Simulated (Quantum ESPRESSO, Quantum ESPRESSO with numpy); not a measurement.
Entries from a set of simulations; values are calculated unless marked as measured.

```cif
data_na3tecl
_symmetry_space_group_name_H-M 'Pm-3m'
_symmetry_Int_Tables_number 221
_cell_length_a 5.7533
_cell_length_b 5.7533
_cell_length_c 5.7533
_cell_angle_alpha 90.000
_cell_angle_beta 90.000
_cell_angle_gamma 90.000
_cell_volume 190.44
loop_
_atom_site_label
_atom_site_type_symbol
_atom_site_symmetry_multiplicity
_atom_site_Wyckoff_symbol
_atom_site_fract_x
_atom_site_fract_y
_atom_site_fract_z
_atom_site_occupancy
Cl1 Cl 1 a 0.00000 0.00000 0.00000 1
Te1 Te 1 b 0.50000 0.50000 0.50000 1
Na1 Na 3 c 0.50000 0.50000 0.00000 1
_calc_subject 'Band extrema and thermoelectric coefficients of Na3TeCl (invented, antiperovskite type)'
_calc_method 'DFT PBEsol, scalar-relativistic, plane waves, GBRV ultrasoft pseudopotentials'
_calc_program 'Quantum ESPRESSO 7.5 and Quantum ESPRESSO with numpy post-processing'
_calc_settings_of_one_run 'cutoff 45 Ry, 4×4×4 k-mesh, fixed occupations, SCF threshold 1.00e-11 Ry'
_calc_cost '6 runs, 6.7 min in all on 4 MPI ranks of Intel Xeon Platinum 8488C (Sapphire Rapids), shared host (the runs of this entry)'
_calc_notes 'The structure was built from a prototype and need not be the compound’s stable phase. The valence top is 3-fold degenerate, so holes have several branches whose masses depend on direction. Spin–orbit coupling, left out here, would split a branch off, which lowers the hole density of states and the p-type Seebeck coefficient. Semilocal functionals usually give gaps that are too small, and light masses that are too light along with them. Spin–orbit coupling is left out, which can shift and split bands of the heavier elements. The structure was built on a prototype and is not known to exist; its stability against other structures was not tested. A zone-centre mode is imaginary: this structure is unstable and would distort.'
_calc_gap '2.544 eV, direct'
_calc_valence_band_maximum 'Γ'
_calc_conduction_band_minimum 'Γ'
_calc_electron_masses_m '0.348, 0.348, 0.348'
_calc_hole_masses_along_100_from_the_top_branch_down_m '3.67, 3.67, 0.506'
_calc_hole_masses_along_111_from_the_top_branch_down_m '3.6, 3.6, 0.509'
_calc_seebeck_coefficient_at_300_k_n_type_1e19_cm_minus3_x_y_z '-173, -173, -173 µV/K'
_calc_seebeck_coefficient_at_300_k_p_type_1e19_cm_minus3_x_y_z '568, 568, 568 µV/K'
```

[Launcher and loader lines and one remark on files are left out of these logs.]

[Logs are printed without paths, hosts, clocks, repeated set-up lines and the standing remarks that a program may print on its own settings, such as how far it seeks lower states.]

[Hosts, paths, dates, database ids (printed as entryN), source tags and the programs' standing remarks are cut or masked in the printed files.]
